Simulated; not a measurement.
## Simulated STM of Pb(110)-(2x1)-O added row

Wanted: filled- and empty-state images of Pb(110)-(2x1)-O added row.

Program: an electronic-structure code. Level of theory: plane-wave DFT, r2SCAN, built-in PAW, in the first sound run; inputs show where later runs differ. Results are calculated unless marked as measured.

This is a report of a sequence of runs, with most program output left out.

## Step 1: The starting structure

The cell holds 10 atoms: 9 Pb and 1 O. Its edges and angles: a = 4.950 Å, b = 7.000 Å, c = 24.100 Å, α = 90.0°, β = 90.0°, γ = 90.0°. Vacuum lies along c.

## Step 2: Relaxing the slab

The structure is relaxed first, because levels and dipoles at a surface follow the positions of the outer atoms.

input.yaml

```yaml
crystal:
  lattice:
    - [4.95, 0.0, 0.0]
    - [0.0, 7.0003571337, 0.0]
    - [0.0, 0.0, 24.1003571337]
  atoms:
    - { symbol: Pb, position: [0.0, 0.0, 0.352691869] }
    - { symbol: Pb, position: [0.0, 0.5, 0.352691869] }
    - { symbol: Pb, position: [0.5, 0.25, 0.4253086055] }
    - { symbol: Pb, position: [0.5, 0.75, 0.4253086055] }
    - { symbol: Pb, position: [0.0, 0.0, 0.4979253419] }
    - { symbol: Pb, position: [0.0, 0.5, 0.4979253419] }
    - { symbol: Pb, position: [0.5, 0.25, 0.5705420784] }
    - { symbol: Pb, position: [0.5, 0.75, 0.5705420784] }
    - { symbol: Pb, position: [0.0, 0.0, 0.6431588149] }
    - { symbol: O, position: [0.5, 0.0, 0.647308131] }
kpoints:
  mp_grid: { grid: [6, 4, 1] }
hamiltonian:
  xc: r2scan
scf:
  occupations: { method: fermi_dirac, width: 0.1 }
  convergence: { dr2_threshold: 1.0e-08 }
efield:
  axis: 3
  dipole_correction: true
  ramp_position: 0.97
  ramp_width: 0.06
relax:
  f_tol: 0.015
  max_steps: 90
  constraints: [{ sites: [0, 1, 2, 3] }]
output:
  write_potential: true
  write_density: true
  volumetric_format: npy
```

Command:

```console
$ dft run input.yaml --threads 4 --pin off --max-ram 6144MiB --backend cpu --events-out ev --progress --plain --runs-dir out
```

Run time: 2.6 min. Hardware: 4 threads of AMD EPYC 9R14 (Zen 4), shared host; peak memory 3.5 GiB.

Step by step:

| step | energy less that of the first step (eV) | largest force component (eV/Å) |
| --- | --- | --- |
| 1 | 0.0000 | 0.9964 |
| 2 | -0.1913 | 0.3488 |
| 3 | -0.2573 | 0.2243 |
| 4 | -0.2691 | 0.0985 |
| 5 | -0.2720 | 0.0196 |
| 6 | -0.2731 | 0.0065 |

Forces are held to the 4 operations that the run works with; a distortion that breaks them can't arise in this run.

The atoms that moved most (Å):

| atom | dx | dy | dz | length |
| --- | --- | --- | --- | --- |
| O10 | 0.000 | 0.000 | -0.265 | 0.265 |
| Pb6 | 0.000 | 0.000 | -0.257 | 0.257 |
| Pb5 | 0.000 | 0.000 | 0.089 | 0.089 |
| Pb7 | 0.000 | -0.038 | 0.052 | 0.065 |
| Pb8 | 0.000 | 0.038 | 0.052 | 0.065 |
| Pb9 | 0.000 | 0.000 | -0.044 | 0.044 |

This step gave:

```yaml
energy_at_zero_smearing: -107853.2398 eV
work_function_upper_face: 3.673 eV
work_function_lower_face: 3.637 eV
dipole_along_the_normal: -0.006931 e·Å
step_between_the_vacuum_levels: 0.03619 eV
```

The relaxation took 6 steps and lowered the energy by 0.27 eV; the largest force on the free atoms ends at 0.0065 eV/Å.

The work function of the upper face is 3.67 eV.

## Step 3: Band densities for the images

This step: plane-wave DFT, r2SCAN, built-in PAW; Tersoff-Hamann images.

In the Tersoff-Hamann model the current follows the density of the states between the Fermi level and the bias, at the tip's place. That density is a faint tail, so the mesh is dense, empty bands are added and converged tightly, and narrow windows give the spectrum.

input.yaml

```yaml
crystal:
  lattice:
    - [4.95, 0.0, 0.0]
    - [0.0, 7.0003571337, 0.0]
    - [0.0, 0.0, 24.1003571337]
  atoms:
    - { symbol: Pb, position: [0.0, 0.0, 0.352691869] }
    - { symbol: Pb, position: [0.0, 0.5, 0.352691869] }
    - { symbol: Pb, position: [0.5, 0.25, 0.4253086055] }
    - { symbol: Pb, position: [0.5, 0.75, 0.4253086055] }
    - { symbol: Pb, position: [0.0, 0.0, 0.5016303885] }
    - { symbol: Pb, position: [0.0, 0.5, 0.4872583643] }
    - { symbol: Pb, position: [0.5, 0.2445527773, 0.5727193709] }
    - { symbol: Pb, position: [0.5, 0.7554472227, 0.5727193709] }
    - { symbol: Pb, position: [0.0, 0.0, 0.6413355619] }
    - { symbol: O, position: [0.5, 0.0, 0.6363029226] }
kpoints:
  mp_grid: { grid: [12, 10, 1] }
hamiltonian:
  xc: r2scan
scf:
  occupations: { method: fermi_dirac, width: 0.05 }
  convergence: { dr2_threshold: 1.0e-09 }
  n_extra_bands: 22
efield:
  axis: 3
  dipole_correction: true
  ramp_position: 0.97
  ramp_width: 0.06
output:
  band_densities:
    - { e_range: [-0.2, 0] }
    - { e_range: [-0.7, 0] }
    - { e_range: [-1.5, 0] }
    - { e_range: [0, 0.2] }
    - { e_range: [0, 0.7] }
    - { e_range: [0, 1.5] }
    - { e_range: [-2.0, -1.8] }
    - { e_range: [-1.8, -1.6] }
    - { e_range: [-1.6, -1.4] }
    - { e_range: [-1.4, -1.2] }
    - { e_range: [-1.2, -1.0] }
    - { e_range: [-1.0, -0.8] }
    - { e_range: [-0.8, -0.6] }
    - { e_range: [-0.6, -0.4] }
    - { e_range: [-0.4, -0.2] }
    - { e_range: [0.2, 0.4] }
    - { e_range: [0.4, 0.6] }
    - { e_range: [0.6, 0.8] }
    - { e_range: [0.8, 1.0] }
    - { e_range: [1.0, 1.2] }
    - { e_range: [1.2, 1.4] }
    - { e_range: [1.4, 1.6] }
    - { e_range: [1.6, 1.8] }
    - { e_range: [1.8, 2.0] }
  band_residual_tolerance: 0.0001
  dos: { projected: true, e_range: [-5, 4] }
  write_potential: true
  write_density: true
  volumetric_format: npy
```

Elapsed: 2.6 min, on 4 threads; peak memory 4.7 GiB.

Numbers from this step:

* energy at zero smearing: -107853.1753 eV
* work function, upper face: 3.606 eV
* work function, lower face: 3.577 eV
* dipole along the normal: -0.005535 e·Å
* decay constant at -0.2 V: 1.081 Å⁻¹
* decay constant at -0.7 V: 1.126 Å⁻¹
* decay constant at -1.5 V: 1.191 Å⁻¹
* decay constant at +0.2 V: 1.106 Å⁻¹
* decay constant at +0.7 V: 1.030 Å⁻¹
* decay constant at +1.5 V: 0.9362 Å⁻¹
* step between the vacuum levels: 0.02890 eV

Tip height over the top atom over a1 and a2. Constant current at the density 3.209e-06 e/Å^3, sample bias +0.7 V.

Ten even steps from '_' (4.63 Å) to '@' (5.30 Å):
```
@@@@@@@@%%%%##**++++++++++**##%%%%@@@@@@
@@@@@@@@%%####**++++++++++**####%%@@@@@@
@@@@@@%%%%##****++======++****##%%%%@@@@
%%%%%%%%####**++++======++++**####%%%%%%
%%%%%%####**++++==========++++**####%%%%
######****++++====------====++++****####
********++++==------::------==++++******
++++++++====----::::::::::----====++++++
========----::::::......::::::----======
----------::::..............::::--------
----::::::......__________......::::::--
::::::::......______________......::::::
::::........__________________........::
::::........__________________........::
::::::::......______________......::::::
----::::::......__________......::::::--
----------::::..............::::--------
========----::::::......::::::----======
++++++++====----::::::::::----====++++++
********++++==------::------==++++******
######****++++====------====++++****####
%%%%%%####**++++==========++++**####%%%%
%%%%%%%%####**++++======++++**####%%%%%%
@@@@@@%%%%##****++======++****##%%%%@@@@
@@@@@@@@%%####**++++++++++**####%%@@@@@@
@@@@@@@@%%%%##**++++++++++**##%%%%@@@@@@
@@@@@@@@%%%%##**++++++++++**##%%%%@@@@@@
```
Columns: a1 from 0 to 0.95; rows upwards: a2 from 0 to 0.963.

Tip height over the top atom over a1 and a2. Constant current at the density 5.027e-04 e/Å^3, sample bias +1.5 V.

Ten even steps from '0' (2.02 Å) to '9' (3.60 Å):
```
99998876554556788999
99998876544456788999
99988776544456778899
98887765443445677888
88877655433345567788
77776654322234566777
66665543221223455666
55554432211122344555
44443321110111233444
33332211000001122333
22211100000000011122
11100000000000000011
00000000000000000000
00000000000000000000
11100000000000000011
22211100000000011122
33332211000001122333
44443321110111233444
55554432211122344555
66665543221223455666
77776654322234566777
88877655433345567788
98887765443445677888
99988776544456778899
99998876544456788999
99998876554556788999
99998876554556788999
```
Columns: a1 from 0 to 0.95; rows upwards: a2 from 0 to 0.963.

Tip height over the top atom over a1 and a2. Constant current at the density 1.548e-07 e/Å^3, sample bias -0.2 V.

Ten even steps from '_' (4.69 Å) to '@' (5.15 Å):
```
@@%%%%##**++==::..______..::==++**##%%%%
@@@@%%%%##++==--....__....--==++##%%%%@@
@@@@@@%%##**++--::......::--++**##%%@@@@
@@@@@@%%##**++==--::::::--==++**##%%@@@@
@@@@@@%%%%##++==--::::::--==++##%%%%@@@@
@@@@@@%%%%##**++==------==++**##%%%%@@@@
@@@@@@%%%%##**++==------==++**##%%%%@@@@
@@@@@@%%%%##**++==------==++**##%%%%@@@@
@@@@@@%%####**++====--====++**####%%@@@@
@@%%%%%%##****++====--====++****##%%%%%%
%%%%%%####**++++==------==++++**####%%%%
%%%%%%####**++====------====++**####%%%%
%%%%####****++====------====++****####%%
%%%%####****++====------====++****####%%
%%%%%%####**++====------====++**####%%%%
%%%%%%####**++++==------==++++**####%%%%
@@%%%%%%##****++====--====++****##%%%%%%
@@@@@@%%####**++====--====++**####%%@@@@
@@@@@@%%%%##**++==------==++**##%%%%@@@@
@@@@@@%%%%##**++==------==++**##%%%%@@@@
@@@@@@%%%%##**++==------==++**##%%%%@@@@
@@@@@@%%%%##++==--::::::--==++##%%%%@@@@
@@@@@@%%##**++==--::::::--==++**##%%@@@@
@@@@@@%%##**++--::......::--++**##%%@@@@
@@@@%%%%##++==--....__....--==++##%%%%@@
@@%%%%##**++==::..______..::==++**##%%%%
@@%%%%##**++==::..______..::==++**##%%%%
```
Columns: a1 from 0 to 0.95; rows upwards: a2 from 0 to 0.963.

Tip height over the top atom over a1 and a2. Constant current at the density 8.416e-07 e/Å^3, sample bias -1.5 V.

Ten even steps from '_' (4.50 Å) to '@' (5.35 Å):
```
@@@@@@@@%%##**++====--====++**##%%@@@@@@
@@@@@@@@%%##**++==------==++**##%%@@@@@@
@@@@@@%%%%##**++==------==++**##%%%%@@@@
@@@@%%%%####**++==------==++**####%%%%@@
%%%%%%####**++==----::----==++**####%%%%
%%%%####****++==--::::::--==++****####%%
######****++==--::::::::::--==++****####
********++====--::......::--====++******
**++++++====--::..........::--====++++++
++++++====--::::..______..::::--====++++
======----::::..__________..::::----====
====------::....__________....::------==
--------::::....__________....::::------
--------::::....__________....::::------
====------::....__________....::------==
======----::::..__________..::::----====
++++++====--::::..______..::::--====++++
**++++++====--::..........::--====++++++
********++====--::......::--====++******
######****++==--::::::::::--==++****####
%%%%####****++==--::::::--==++****####%%
%%%%%%####**++==----::----==++**####%%%%
@@@@%%%%####**++==------==++**####%%%%@@
@@@@@@%%%%##**++==------==++**##%%%%@@@@
@@@@@@@@%%##**++==------==++**##%%@@@@@@
@@@@@@@@%%##**++====--====++**##%%@@@@@@
@@@@@@@@%%##**++====--====++**##%%@@@@@@
```
Columns: a1 from 0 to 0.95; rows upwards: a2 from 0 to 0.963.

Density over a1 and a2. Constant height 5 Å over the top atom, sample bias +0.7 V.

Values in units of 1e-6 e/Å³, 12 rows by 16 columns, each cell a mean:
```
6.1 6.0 5.6 5.1 4.4 3.9 3.4 3.2 3.1 3.2 3.5 4.0 4.6 5.2 5.7 6.0
5.4 5.2 4.9 4.5 4.0 3.5 3.1 2.9 2.8 2.9 3.2 3.6 4.1 4.6 5.0 5.3
4.3 4.2 4.0 3.7 3.3 3.0 2.7 2.5 2.5 2.6 2.7 3.0 3.4 3.7 4.0 4.2
3.2 3.2 3.1 2.9 2.6 2.4 2.2 2.1 2.1 2.1 2.3 2.4 2.7 2.9 3.1 3.2
2.4 2.4 2.3 2.2 2.1 2.0 1.9 1.8 1.8 1.8 1.9 2.0 2.1 2.2 2.4 2.4
2.1 2.1 2.0 2.0 1.9 1.8 1.7 1.7 1.6 1.7 1.7 1.8 1.9 2.0 2.0 2.1
2.2 2.2 2.1 2.0 1.9 1.8 1.8 1.7 1.7 1.7 1.8 1.8 2.0 2.1 2.1 2.2
2.7 2.7 2.6 2.5 2.3 2.1 2.0 1.9 1.9 1.9 2.0 2.2 2.3 2.5 2.6 2.7
3.7 3.6 3.5 3.2 2.9 2.6 2.4 2.3 2.3 2.3 2.5 2.7 3.0 3.3 3.5 3.6
4.8 4.7 4.4 4.1 3.6 3.2 2.9 2.7 2.6 2.7 3.0 3.3 3.7 4.1 4.5 4.7
5.8 5.6 5.3 4.8 4.2 3.7 3.3 3.0 3.0 3.1 3.4 3.8 4.4 4.9 5.3 5.7
6.3 6.1 5.7 5.2 4.5 4.0 3.5 3.2 3.1 3.2 3.6 4.0 4.7 5.3 5.8 6.2
```
Columns: a1 from 0 to 0.95; rows upwards: a2 from 0 to 0.963.

Local density of states 4 A over the top atom against energy, zero at the Fermi level; values in e/(Å³ eV):

| energy (eV) | mean over the cell | over O (atom 10) | over Pb (atom 9) |
| --- | --- | --- | --- |
| -1.90 | 2.7e-6 | 4.7e-7 | 1.3e-5 |
| -1.70 | 1.9e-6 | 9.2e-7 | 8.4e-6 |
| -1.50 | 2.9e-6 | 2.3e-6 | 1.1e-5 |
| -1.30 | 2.0e-6 | 1.2e-6 | 7.4e-6 |
| -1.10 | 5.0e-6 | 3.2e-6 | 1.7e-5 |
| -0.90 | 1.3e-5 | 4.7e-6 | 5.9e-5 |
| -0.70 | 9.1e-6 | 6.3e-6 | 3.0e-5 |
| -0.50 | 2.0e-6 | 6.2e-7 | 3.9e-6 |
| -0.30 | 4.8e-6 | 2.6e-6 | 9.4e-6 |
| -0.10 | 6.6e-6 | 2.6e-6 | 1.0e-5 |
| 0.10 | 2.6e-5 | 1.3e-5 | 7.2e-5 |
| 0.30 | 6.2e-5 | 5.8e-5 | 1.8e-4 |
| 0.50 | 3.2e-5 | 2.5e-5 | 5.3e-5 |
| 0.70 | 1.3e-5 | 1.6e-5 | 3.5e-5 |
| 0.90 | 5.8e-5 | 8.0e-5 | 1.7e-4 |
| 1.10 | 9.8e-5 | 1.2e-4 | 2.6e-4 |
| 1.30 | 3.4e-5 | 3.1e-5 | 1.0e-4 |
| 1.50 | 1.0e-4 | 9.4e-5 | 3.1e-4 |
| 1.70 | 9.1e-5 | 5.8e-5 | 2.3e-4 |
| 1.90 | 2.9e-4 | 2.6e-4 | 7.1e-4 |

States from 0 to 0.7 eV. Planar mean of the window's density against height over the top atom:

| height over the top atom (Å) | planar mean of the window's density (e/Å³) |
| --- | --- |
| 1.50 | 0.00361 |
| 1.75 | 0.00234 |
| 2.00 | 0.00147 |
| 2.25 | 9.0e-4 |
| 2.50 | 5.4e-4 |
| 2.75 | 3.3e-4 |
| 3.00 | 2.0e-4 |
| 3.25 | 1.2e-4 |
| 3.50 | 7.0e-5 |
| 3.75 | 4.2e-5 |
| 4.00 | 2.5e-5 |
| 4.25 | 1.5e-5 |
| 4.50 | 8.9e-6 |
| 4.75 | 5.3e-6 |
| 5.00 | 3.2e-6 |
| 5.25 | 1.9e-6 |
| 5.50 | 1.2e-6 |
| 5.75 | 7.0e-7 |
| 6.00 | 4.3e-7 |
| 6.25 | 2.6e-7 |
| 6.50 | 1.6e-7 |
| 6.75 | 1.0e-7 |
| 7.00 | 6.5e-8 |

Projected DOS per atom over height of the atomic layer and energy from the Fermi level. Layers: Pb2 Pb2 Pb2 Pb2 PbO from below.

Values in states/eV, 22 rows by 5 columns, each cell a mean:
```
0.51 0.64 0.75 0.65 0.33
0.57 0.73 0.77 0.66 0.31
0.57 0.61 0.54 0.55 0.30
0.92 0.84 0.66 0.83 0.47
1.13 0.78 0.66 0.92 0.52
0.98 0.73 0.56 0.88 0.63
0.53 0.46 0.31 0.60 0.45
0.59 0.42 0.41 0.45 0.33
0.89 0.44 0.44 0.56 0.52
1.13 0.48 0.66 0.62 0.64
0.38 0.25 0.28 0.32 0.26
0.66 0.52 0.61 0.47 0.57
0.91 0.71 0.71 0.58 0.39
0.53 0.51 0.56 0.32 0.23
0.65 0.65 0.67 0.45 0.76
0.64 0.75 0.67 0.45 0.33
0.48 0.68 0.56 0.32 0.43
0.22 0.39 0.30 0.35 0.92
0.08 0.19 0.26 0.37 1.09
0.06 0.11 0.18 0.66 1.56
0.00 0.00 0.00 0.02 0.32
0.00 0.00 0.01 0.03 0.47
```
Columns: height of the atomic layer (Å) from 8.5 to 15.4 (not evenly spaced); rows upwards: energy from the Fermi level (eV) from -4.97 to 3.92.

Band density in the cb plane at fractional x = 0.500, with atoms of Pb and O within 0.2 Å of it.

Ten steps, logarithmic in the rise over the least value, from '0' (0.00 × 1e-2 Å⁻³) to '9' (3.20 × 1e-2 Å⁻³), each cell a mean:
```
00111223444443333454314899631000000000000000
00111223455443334555433576420000000000000000
00011224554444334554432333100000000000000000
00011124445433334445532221000000000000000000
00011224445533323334653321100000000000000000
00011223435544322223544432100000000000000000
00111223444454432222344432100000000000000000
00111223345554432223444432100000000000000000
00112222334554433333343321100000000000000000
00112222334454433333333321100000000000000000
00112223344554433223444322100000000000000000
00111223444555432222344432100000000000000000
00011223444444322222444432100000000000000000
00011233445534322324653432100000000000000000
00011124445433333435642321000000000000000000
00011224445433334554432221100000000000000000
00111224455443334555433454310000000000000000
00111223445443334455424788521000000000000000
00112223444443333444314899631000000000000000
```
Columns run along c (16.0 Å, from fractional 0.27 to 0.94 of the cell), rows up along b (7.0 Å). Atoms in or near the plane, at fractional coordinates: Pb at (0.43, 0.25), Pb at (0.43, 0.75), Pb at (0.57, 0.24), Pb at (0.57, 0.76), O at (0.64, 0.00).

Band density in the cb plane at fractional x = 0.500, with atoms of Pb and O within 0.2 Å of it.

Values in units of 1e-2 Å⁻³, 10 rows by 16 columns, each cell a mean:
```
0.0 0.2 0.5 1.0 0.7 0.5 1.0 0.6 4.6 4.2 0.1 0.0 0.0 0.0 0.0 0.0
0.0 0.2 0.8 1.2 0.8 0.6 0.9 0.7 0.4 0.3 0.0 0.0 0.0 0.0 0.0 0.0
0.0 0.1 0.7 1.0 1.0 0.7 0.4 1.3 0.5 0.1 0.0 0.0 0.0 0.0 0.0 0.0
0.0 0.1 0.5 0.7 1.0 0.7 0.2 0.5 0.7 0.1 0.0 0.0 0.0 0.0 0.0 0.0
0.0 0.1 0.3 0.7 0.9 0.6 0.3 0.5 0.4 0.1 0.0 0.0 0.0 0.0 0.0 0.0
0.0 0.1 0.3 0.7 1.0 0.6 0.3 0.5 0.5 0.1 0.0 0.0 0.0 0.0 0.0 0.0
0.0 0.1 0.5 0.7 1.0 0.7 0.2 0.6 0.7 0.1 0.0 0.0 0.0 0.0 0.0 0.0
0.0 0.2 0.8 1.1 0.9 0.7 0.5 1.4 0.4 0.1 0.0 0.0 0.0 0.0 0.0 0.0
0.0 0.2 0.7 1.2 0.9 0.6 1.0 0.6 0.8 0.7 0.0 0.0 0.0 0.0 0.0 0.0
0.1 0.2 0.5 0.8 0.5 0.4 1.0 0.5 6.2 5.7 0.1 0.0 0.0 0.0 0.0 0.0
```
Columns run along c (16.0 Å, from fractional 0.27 to 0.94 of the cell), rows up along b (7.0 Å). Atoms in or near the plane, at fractional coordinates: Pb at (0.43, 0.25), Pb at (0.43, 0.75), Pb at (0.57, 0.24), Pb at (0.57, 0.76), O at (0.64, 0.00).

(Part 1 of 2 ends here.)

[Logs are printed without paths, hosts, clocks, repeated set-up lines and the standing remarks that a program may print on its own settings, such as how far it seeks lower states.]

[Hosts, paths, dates, database ids (printed as entryN), source tags and the programs' standing remarks are cut or masked in the printed files.]
